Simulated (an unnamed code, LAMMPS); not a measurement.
# Site preference of N in place of O in glassy 72SiO2-6Al2O3-22SrO (mol %) (93 atoms), part 2 of 3

Aim: make N in place of O at several sites of glassy 72SiO2-6Al2O3-22SrO (mol %) (93 atoms), relax each, and compare their energies.

unnamed code; Kohn-Sham DFT, PBE, PAW (set soft_1), plane waves.

The cell: 23 Si, 4 Al, 7 Sr and 59 O. The quench rate of 10 K/ps is orders of magnitude faster than experiment. The starting topology of bonds comes from the classical model. Only the Γ point is sampled, in a cell whose shortest periodic width is 11 Å.

So far. Step 2 (Single point at the start): The r.m.s. force at the start is 0.87 eV/Å. Step 3 (Relaxation): The relaxation converged after 9 steps, 4.66 eV below its start, with a largest force component of 0.026 eV/Å.

## Step 4: Single point at the relaxed geometry

One more single point at the end of the walk gives the fuller output and checks the residual forces.

The input, input.yaml:

```yaml
crystal:
  lattice:
    - [11.07404, 0.0, 0.0]
    - [0.0, 11.07404, 0.0]
    - [0.0, 0.0, 11.07404]
  atoms:
    - { symbol: Si, position: [0.13234, 0.55669, 0.60323] }
    - { symbol: Si, position: [0.73376, 0.1174, 0.06978] }
    - { symbol: Si, position: [0.38218, 0.56931, 0.21506] }
    - { symbol: Si, position: [0.46792, 0.43037, 0.59044] }
    - { symbol: Si, position: [0.07894, 0.21234, 0.29385] }
    - { symbol: Si, position: [0.86314, 0.60574, 0.50629] }
    [... 81 atom lines left out ...]
    - { symbol: O, position: [0.30011, 0.44069, 0.88056] }
    - { symbol: O, position: [0.28589, 0.08755, 0.48445] }
    - { symbol: O, position: [0.87983, 0.8568, 0.18512] }
    - { symbol: O, position: [0.10626, 0.25645, 0.91814] }
    - { symbol: O, position: [0.7436, 0.47346, 0.87473] }
    - { symbol: O, position: [0.12088, 0.44559, 0.69893] }
kpoints:
  mp_grid: { grid: [1, 1, 1] }
hamiltonian:
  xc: pbe
  pseudopotentials: { kind: paw, paw: { folder: soft_1 } }
scf:
  occupations: { method: fermi_dirac, width: 0.05 }
output:
  forces: true
  stress: true
  populations: intrinsic
  dos:
    method: { smearing: { sigma: 0.15 } }
    de: 0.1
    projected: { site_lists: { Al: [Al], O: [O], Si: [Si], Sr: [Sr] } }
  eigenvalues: true
  write_density: true
  write_potential: true
  volumetric_format: npy
```

Started as:

```sh
$ dft run input.yaml --threads 4 --pin off --max-ram 8192MiB --backend cpu --events-out ev --progress --plain --runs-dir out
```

Numbers of over 12 decimals in the logs are rounded to 6 here.

Log:

```text
[...]
Crystal: 93 atoms, lattice volume = 1358.058 Å³
Basis set: ecut = 420 eV, 26745 PW (Γ), exchange–correlation on 150×150×150 points (8 copies of the dense FFT grid, shifted against one another)
Bands: 357, of which v1, the nominal top of the filled ones, is band 264 counted from 1 (263 counted from 0)
Symmetry: 1 space group operations
[...]
k-points: 1
[...]
SCF iter   1: F=—  HF=-75227.368687 eV  |F-HF|=—  |Δ(HF+E_count)|=         —  Δρ=9.76e-2  dr2=1.64e2  ethr=3.10e-3  ⟨swp⟩=8.0  Hψ=1943  notcnv=0  defer=67
[...]
SCF iter  13: F=-75176.233554 eV  HF=-75176.233554 eV  |F-HF|=1.47e-8  |Δ(HF+E_count)|=   2.95e-8  Δρ=1.08e-6  dr2=1.78e-8  ethr=1.89e-11  ⟨swp⟩=24.0  Hψ=4178  notcnv=0
SCF 1 converged in 13 iterations: F = -75176.233554 eV  dr2 = 1.78e-8
[...]
SCF converged after 13 iterations
Free energy (F): -75176.233554 eV
[...]
Internal energy: -75176.233554 eV  (E = F + TS)
E sigma→0 (E₀):  -75176.233554 eV
Fermi energy:    5.704845 eV
[...]
--- Forces (eV/Å), atoms counted from 1 ---
  atom   1  Si     0.00324742     0.01813454    -0.00711342
  atom   2  Si    -0.00761651    -0.00604462    -0.00541672
  atom   3  Si     0.00881481     0.00704320    -0.00263188
  atom   4  Si     0.00396439    -0.01442406    -0.00159693
  atom   5  Si     0.00269781     0.00856838     0.00152689
  atom   6  Si    -0.00393094     0.00480135    -0.00401174
  atom   7  Si     0.00208638    -0.00718319    -0.00564812
  atom   8  Si     0.00555405     0.00524588     0.00812484
  atom   9  Si    -0.00513448     0.00358119    -0.00947800
  atom  10  Si     0.00526725    -0.00298240    -0.00956205
  atom  11  Si     0.00022102    -0.01730181     0.00654423
  atom  12  Si    -0.02180115    -0.00243437    -0.00392886
  atom  13  Si    -0.00575665     0.00813967     0.00648168
  atom  14  Si     0.02411304     0.01541733     0.00737201
[...]
atom  92  O     -0.00461202    -0.00587564     0.00629239
  atom  93  O      0.00145631     0.00444053     0.00043256
  max |Σ_I F_I| component: 5.13e-5 eV/Å
--- Stress (GPa, compression-positive) ---
        0.218503      -0.011433       0.348179
       -0.011432      -0.905071       0.577464
        0.348179       0.577463      -2.362220
  P = ⅓ Tr σ = -1.0163 GPa (-10.163 kbar)
--- Band table (eV) ---
[...]
--- intrinsic populations: 93 sites ---
  site symbol       q [e]
     0     Si      2.4177
     1     Si      2.3816
     2     Si      2.4226
[...]
92      O      6.9186
  spilling = 0.000000 (of n_electrons = 528.000000)
```

Run time: 29 s. Hardware: 4 threads of Arm Neoverse V1, shared host; peak memory 1.6 GiB; 1.9 min of CPU time.

Numbers from this run:

* free energy: -75176.2336 eV
* free energy per atom: -808.3466 eV/atom
* SCF cycles: 13
* pressure: -1.016 GPa
* r.m.s. force component: 0.00695 eV/Å
* longest force: 0.02955 eV/Å
* Fermi energy: 5.705 eV
* gap (highest filled to lowest empty level): 3.619 eV

## Step 5: N on a site of O, site O69

The site has 2 bonded neighbours (Si2) at 1.63 Å on average, by cutoffs that count no bonds between two metal atoms or like ions. The change is made in the relaxed cell and the atoms are relaxed again, with spin allowed.

The input, input.yaml:

```yaml
crystal:
  lattice:
    - [11.07404, 0.0, 0.0]
    - [0.0, 11.07404, 0.0]
    - [0.0, 0.0, 11.07404]
  atoms:
    [... atom lines 1 to 65 left out ...]
    - { symbol: O, position: [0.1365, 0.61896, 0.91958] }
    - { symbol: O, position: [0.51088, 0.38754, 0.96556] }
    - { symbol: O, position: [0.52527, 0.56405, 0.22052] }
    - { symbol: "N", position: [0.74398, 0.86938, 0.51073], spin: 0.6 }
    - { symbol: O, position: [0.93032, 0.40211, 0.99534] }
    - { symbol: O, position: [0.95181, 0.18643, 0.36239] }
    - { symbol: O, position: [0.80288, 0.47638, 0.47417] }
    [... atom lines 73 to 93 left out ...]
magnetization:
  spin_polarized: true
kpoints:
  mp_grid: { grid: [1, 1, 1] }
hamiltonian:
  xc: pbe
  pseudopotentials: { kind: paw, paw: { folder: soft_1 } }
scf:
  occupations: { method: fermi_dirac, width: 0.025 }
  lower_state_search: "off"
output:
  forces: true
  eigenvalues: true
relax:
  f_tol: 0.05
  max_steps: 90
```

Log:

```text
[...]
Crystal: 93 atoms, lattice volume = 1358.058 Å³
Basis set: ecut = 420 eV, 26745 PW (Γ), exchange–correlation on 150×150×150 points (8 copies of the dense FFT grid, shifted against one another)
Bands: 358, of which v1, the nominal top of the filled ones, is band 264 counted from 1 (263 counted from 0)
Symmetry: 1 space group operations
[...]
k-points: 1
[...]
Starting moments: Σ|m| = 1.8 μB on 3 of 93 sites
[...]
SCF iter   1: F=—  HF=-75043.683866 eV  |F-HF|=—  |Δ(HF+E_count)|=         —  Δρ=5.10e-2 (↑4.84e-2 ↓5.10e-2)  dr2=1.81e2  dr2_m=2.97e-1  M=0.031 μB ∫|m|=0.261 μB  β_m=0.30  ethr=3.10e-3  ⟨swp⟩=11.0  Hψ=4370  notcnv=0  defer=73
[...]
spin=Collinear: Resta preconditioning applied to the charge; magnetization (m = ρ↑ − ρ↓) channel mixes plain (no charge-response kernel on spin).
SCF iter   2: F=—  HF=-75007.233606 eV  |F-HF|=—  |Δ(HF+E_count)|=    3.65e1  Δρ=2.64e-2 (↑2.57e-2 ↓2.64e-2)  dr2=5.71e1  dr2_m=2.20e-1  M=0.996 μB ∫|m|=1.053 μB  β_m=0.30  ethr=3.10e-3  ⟨swp⟩=3.0  Hψ=1286  notcnv=0  defer=178
SCF iter   3: F=—  HF=-74993.215653 eV  |F-HF|=—  |Δ(HF+E_count)|=    1.40e1  Δρ=1.49e-2 (↑1.40e-2 ↓1.49e-2)  dr2=1.32e1  dr2_m=1.40e-1  M=1.000 μB ∫|m|=1.047 μB  β_m=0.30  ethr=3.10e-3  ⟨swp⟩=4.0  Hψ=1910  notcnv=0  defer=178
[...]
SCF iter   7: F=—  HF=-74989.981298 eV  |F-HF|=—  |Δ(HF+E_count)|=   4.86e-2  Δρ=1.40e-3 (↑1.40e-3 ↓1.33e-3)  dr2=1.56e-2  dr2_m=1.93e-2  M=1.000 μB ∫|m|=1.062 μB  β_m=0.30  ethr=2.22e-5  ⟨swp⟩=4.0  Hψ=1106  notcnv=0  defer=172
[...]
spin-set hold released at iteration 7 (site moments contracting): the magnetisation degrees of freedom join the quasi-Newton model from the next iteration; the mixer history was flushed
SCF iter   8: F=—  HF=-74989.993132 eV  |F-HF|=—  |Δ(HF+E_count)|=   1.18e-2  Δρ=1.03e-3 (↑1.03e-3 ↓1.02e-3)  dr2=8.54e-3  dr2_m=1.13e-2  M=1.000 μB ∫|m|=1.067 μB  β_m=0.65  ethr=2.96e-6  ⟨swp⟩=2.0  Hψ=1160  notcnv=0  defer=172
SCF iter   9: F=—  HF=-74990.015568 eV  |F-HF|=—  |Δ(HF+E_count)|=   2.24e-2  Δρ=3.40e-4 (↑2.72e-4 ↓3.40e-4)  dr2=4.11e-3  dr2_m=3.11e-4  M=1.000 μB ∫|m|=1.093 μB  β_m=0.58  ethr=1.62e-6  ⟨swp⟩=3.0  Hψ=1234  notcnv=0  defer=172
[...]
SCF iter  13: F=-74990.015987 eV  HF=-74990.015991 eV  |F-HF|=4.23e-6  |Δ(HF+E_count)|=   9.71e-6  Δρ=2.59e-5 (↑8.50e-6 ↓2.59e-5)  dr2=1.05e-5  dr2_m=2.21e-6  M=1.000 μB ∫|m|=1.101 μB  β_m=0.80  ethr=5.95e-9  ⟨swp⟩=4.5  Hψ=2684  notcnv=0
SCF iter  14: F=-74990.015992 eV  HF=-74990.015993 eV  |F-HF|=1.05e-6  |Δ(HF+E_count)|=   1.58e-6  Δρ=9.92e-6 (↑5.06e-6 ↓9.92e-6)  dr2=1.81e-6  dr2_m=3.01e-7  M=1.000 μB ∫|m|=1.101 μB  ethr=1.99e-9  ⟨swp⟩=3.0  Hψ=2288  notcnv=0
SCF 1 converged in 14 iterations: F = -74990.015992 eV  dr2 = 1.81e-6
[...]
relax step   1: F+E_penalty+E_count = -74990.01599199 eV  Δ(F+E_penalty+E_count) = +0.000e0 eV  max|allowed force component| = 1.601e0 eV/Å  Δτ_max = 0.0000 Å  (14 SCF iters, dr2 threshold 6.25e-5 eV, accepted)
[... from here on, the SCF cycles and remarks between the steps are left out ...]
relax step   2: F+E_penalty+E_count = -74990.15769819 eV  Δ(F+E_penalty+E_count) = -1.417e-1 eV  max|allowed force component| = 8.283e-1 eV/Å  Δτ_max = 0.0693 Å  (8 SCF iters, dr2 threshold 1.00e-4 eV, accepted)
relax step   3: F+E_penalty+E_count = -74990.23255070 eV  Δ(F+E_penalty+E_count) = -7.485e-2 eV  max|allowed force component| = 4.640e-1 eV/Å  Δτ_max = 0.0792 Å  (8 SCF iters, dr2 threshold 4.29e-5 eV, accepted)
relax step   4: F+E_penalty+E_count = -74990.12252817 eV  Δ(F+E_penalty+E_count) = +1.100e-1 eV  max|allowed force component| = 7.760e-1 eV/Å  Δτ_max = 0.1671 Å  (9 SCF iters, dr2 threshold 5.76e-5 eV, rejected (line search))
relax step   5: F+E_penalty+E_count = -74990.27323452 eV  Δ(F+E_penalty+E_count) = -4.068e-2 eV  max|allowed force component| = 3.214e-1 eV/Å  Δτ_max = 0.0623 Å  (11 SCF iters, accepted)
relax step   6: F+E_penalty+E_count = -74990.28222623 eV  Δ(F+E_penalty+E_count) = -8.992e-3 eV  max|allowed force component| = 2.024e-1 eV/Å  Δτ_max = 0.0247 Å  (7 SCF iters, dr2 threshold 3.24e-5 eV, accepted)
relax step   7: F+E_penalty+E_count = -74990.29187101 eV  Δ(F+E_penalty+E_count) = -9.645e-3 eV  max|allowed force component| = 8.499e-2 eV/Å  Δτ_max = 0.0461 Å  (8 SCF iters, dr2 threshold 1.62e-5 eV, accepted)
relax step   8: F+E_penalty+E_count = -74990.29504252 eV  Δ(F+E_penalty+E_count) = -3.172e-3 eV  max|allowed force component| = 1.226e-1 eV/Å  Δτ_max = 0.0275 Å  (10 SCF iters, accepted)
relax step   9: F+E_penalty+E_count = -74990.30160710 eV  Δ(F+E_penalty+E_count) = -6.565e-3 eV  max|allowed force component| = 8.862e-2 eV/Å  Δτ_max = 0.0454 Å  (8 SCF iters, dr2 threshold 2.65e-6 eV, accepted)
relax step  10: F+E_penalty+E_count = -74990.31485552 eV  Δ(F+E_penalty+E_count) = -1.325e-2 eV  max|allowed force component| = 1.646e-1 eV/Å  Δτ_max = 0.1778 Å  (9 SCF iters, dr2 threshold 4.10e-6 eV, accepted)
relax step  11: F+E_penalty+E_count = -74990.13769251 eV  Δ(F+E_penalty+E_count) = +1.772e-1 eV  max|allowed force component| = 6.602e-1 eV/Å  Δτ_max = 0.2000 Å  (9 SCF iters, dr2 threshold 1.41e-5 eV, rejected (line search))
relax step  12: F+E_penalty+E_count = -74990.33431759 eV  Δ(F+E_penalty+E_count) = -1.946e-2 eV  max|allowed force component| = 1.156e-1 eV/Å  Δτ_max = 0.0988 Å  (11 SCF iters, accepted)
relax step  13: F+E_penalty+E_count = -74990.34574899 eV  Δ(F+E_penalty+E_count) = -1.143e-2 eV  max|allowed force component| = 1.668e-1 eV/Å  Δτ_max = 0.0981 Å  (8 SCF iters, dr2 threshold 6.59e-6 eV, accepted)
relax step  14: F+E_penalty+E_count = -74990.35045403 eV  Δ(F+E_penalty+E_count) = -4.705e-3 eV  max|allowed force component| = 2.489e-1 eV/Å  Δτ_max = 0.1002 Å  (7 SCF iters, dr2 threshold 1.37e-5 eV, accepted)
relax step  15: F+E_penalty+E_count = -74990.35897808 eV  Δ(F+E_penalty+E_count) = -8.524e-3 eV  max|allowed force component| = 2.173e-1 eV/Å  Δτ_max = 0.0371 Å  (6 SCF iters, dr2 threshold 6.20e-5 eV, accepted)
relax step  16: F+E_penalty+E_count = -74990.36371377 eV  Δ(F+E_penalty+E_count) = -4.736e-3 eV  max|allowed force component| = 1.257e-1 eV/Å  Δτ_max = 0.0257 Å  (6 SCF iters, dr2 threshold 3.60e-5 eV, accepted)
relax step  17: F+E_penalty+E_count = -74990.36815606 eV  Δ(F+E_penalty+E_count) = -4.442e-3 eV  max|allowed force component| = 4.805e-2 eV/Å  Δτ_max = 0.0423 Å  (8 SCF iters, dr2 threshold 5.28e-6 eV, accepted)
relax step  18: F+E_penalty+E_count = -74990.36815656 eV  Δ(F+E_penalty+E_count) = -4.942e-7 eV  max|allowed force component| = 4.794e-2 eV/Å  Δτ_max = 0.0000 Å  (3 SCF iters, accepted)
SCF converged after 3 iterations
Magnetization: 1.0000 μB (264.0000 up, 263.0000 down)
Absolute magnetization: 1.1072 μB (∫|ρ↑−ρ↓|, with the PAW one-centre terms)
[...]
Per-site moments (μB) at R_I (Å): [(-5.642478018370812e-6, 0.666640), (2.958450765957058e-6, 0.670962), (-5.009686437600004e-7, 0.654814), (4.009756332504433e-6, 0.664304), (-1.3448219761797695e-6, 0.664162), [...]
Free energy (F): -74990.368157 eV
[...]
Internal energy: -74990.368157 eV  (E = F + TS)
E sigma→0 (E₀):  -74990.368157 eV
Fermi energy:    4.478117 eV
[...]
Σ components = -74990.368157   (vs F -74990.368157, Δ=0.00e0)
--- Forces (eV/Å), atoms counted from 1 ---
  atom   1  Si     0.01240055     0.00542236    -0.02311590
  atom   2  Si    -0.00715164     0.00934308     0.02146684
  atom   3  Si    -0.00451088     0.00086823     0.00754383
  atom   4  Si    -0.00513833    -0.01971135     0.01349554
[...]
atom  93  O     -0.00532353     0.00519885     0.00389484
  max |Σ_I F_I| component: 1.04e-4 eV/Å
--- Band table (eV) ---
[...]
--- Relaxed structure (18 steps of the walk, 16 accepted, 0 SCFs on fresh bases) ---
  F+E_penalty+E_count = -74990.36815656 eV   max|allowed force component| = 4.794e-2 eV/Å
  atoms:
    - { symbol: Si, position: [0.141108, 0.555654, 0.598844] }
    - { symbol: Si, position: [0.735287, 0.117852, 0.071015] }
    - { symbol: Si, position: [0.384865, 0.571770, 0.210956] }
    - { symbol: Si, position: [0.473564, 0.434988, 0.590571] }
[...]
- { symbol: O, position: [0.127572, 0.443168, 0.693043] }
```

Run time: 11 min. Hardware: 4 threads; peak memory 2.7 GiB.

The relaxation converged after 18 steps, 0.352 eV below its start, with a largest force component of 0.048 eV/Å.

The surroundings of the N atom, after relaxation, nearest first, numbered as they follow in the input and with coordinates relative to it.

```
atom      x      y      z  distance (Å)  bonds  moment (μB)
 N69   0.00   0.00   0.00          0.00      3         0.36
Si10   0.89  -0.31   1.40          1.69      4         0.00
Si11  -0.49   1.30  -0.96          1.69      4         0.00
 O61  -1.85   1.55  -0.11          2.41      2         0.28
 O42   1.11  -1.97   1.29          2.60      3         0.01
 O81  -0.85   0.81  -2.48          2.74      2         0.01
 O51   0.14   0.03   2.81          2.81      2         0.01
 O82   0.66   2.48  -1.16          2.82      2         0.00
 O73   2.46   0.26   1.50          2.89      2         0.01
 O65   2.04  -1.67  -1.39          2.98      3         0.01
```

The column of bonds counts only the pairs O-Si within 2.16 Å, O-Sr within 3.05 Å, O-Al within 2.33 Å, Si-N within 2.08 Å, Sr-N within 3.52 Å; other neighbours, such as metal atoms beside each other in a compound, aren't counted, and periodic images can show an atom twice.

The largest move is 0.74 Å, by N69.

## Step 6: N on a site of O, site O39

The site has 4 bonded neighbours (Sr2Si2) at 2.22 Å on average. 

Input and log are left out; they have the form of those shown for this kind of step.

The job ended after 6 min (4 threads of Arm Neoverse V1, shared host; peak memory 2.7 GiB).

The relaxation converged after 8 steps, 0.201 eV below its start, with a largest force component of 0.043 eV/Å.

The surroundings of the N atom, after relaxation, nearest first, numbered as they follow in the input and with coordinates relative to it.

| atom | x | y | z | distance (Å) | bonds | moment (μB) |
| --- | --- | --- | --- | --- | --- | --- |
| N39 | 0.00 | 0.00 | 0.00 | 0.00 | 4 | 0.35 |
| Si23 | 0.60 | -1.37 | 0.87 | 1.73 | 4 | 0.00 |
| Si9 | 0.98 | 0.93 | -1.08 | 1.73 | 4 | 0.00 |
| Sr33 | -2.09 | 0.82 | 1.17 | 2.53 | 6 | 0.00 |
| O55 | 0.66 | -2.44 | -0.35 | 2.55 | 3 | 0.20 |
| O74 | -0.67 | -1.52 | 2.00 | 2.60 | 3 | 0.01 |
| O45 | 0.37 | 0.51 | -2.57 | 2.64 | 2 | 0.02 |
| O80 | 0.65 | 2.50 | -0.71 | 2.67 | 2 | 0.02 |
| O43 | 2.53 | 0.57 | -0.95 | 2.76 | 2 | 0.00 |
| Sr31 | -1.65 | -1.93 | -1.32 | 2.86 | 7 | 0.00 |
| O62 | 1.96 | -1.22 | 1.73 | 2.88 | 2 | 0.01 |

The column of bonds counts only the pairs O-Si within 2.16 Å, O-Sr within 3.33 Å, O-Al within 2.27 Å, Si-N within 2.12 Å, Sr-N within 3.11 Å; other neighbours, such as metal atoms beside each other in a compound, aren't counted, and periodic images can show an atom twice.

The largest move is 0.17 Å, by N39.

## Step 7: N on a site of O, site O84

The site has 3 bonded neighbours (SrSi2) at 2.02 Å on average. 

Input and log are left out; they have the form of those shown for this kind of step.

It took 5 min on 4 threads of Arm Neoverse V1, shared host; peak memory 2.7 GiB.

The relaxation converged after 7 steps, 0.191 eV below its start, with a largest force component of 0.023 eV/Å.

A closer look about the N atom, after relaxation: 11 atoms, nearest first, numbered in the order of the input, with positions taken from that point.

```
atom      x      y      z  distance (Å)  bonds  moment (μB)
 N84   0.00   0.00   0.00          0.00      3         0.41
 Si3   0.60  -1.27  -0.97          1.70      4         0.00
Si22  -1.05   1.21  -0.60          1.71      4         0.00
 O78  -0.71   2.36   0.55          2.52      3         0.02
Sr30   0.64   0.83   2.44          2.66      5         0.00
 O53   0.06  -2.68  -0.22          2.68      3         0.02
 O68   2.19  -1.29  -0.95          2.72      3         0.07
 O56  -2.58   0.77  -0.53          2.75      2         0.05
 O59   0.04  -1.15  -2.51          2.76      2         0.00
 O74  -0.72   1.80  -2.12          2.88      3         0.01
 O58  -1.60  -1.76   1.80          2.98      2         0.01
```

The column of bonds counts only the pairs O-Si within 2.16 Å, O-Sr within 3.33 Å, O-Al within 2.27 Å, Si-N within 2.12 Å, Sr-N within 3.11 Å; other neighbours, such as metal atoms beside each other in a compound, aren't counted, and periodic images can show an atom twice.

The largest move is 0.14 Å, by N84.

## Step 8: N on a site of O, site O47

The site has 2 bonded neighbours (AlSi) at 1.67 Å on average. 

Input and log are left out; they have the form of those shown for this kind of step.

It took 6.4 min on 4 threads of Arm Neoverse V1, shared host; peak memory 2.7 GiB; 25 min of CPU time.

The relaxation converged after 10 steps, 0.321 eV below its start, with a largest force component of 0.043 eV/Å.

[end of part 2 of 3]

[Logs are printed without paths, hosts, clocks, repeated set-up lines and the standing remarks that a program may print on its own settings, such as how far it seeks lower states.]

[Hosts, paths, dates, database ids (printed as entryN), source tags and the programs' standing remarks are cut or masked in the printed files.]
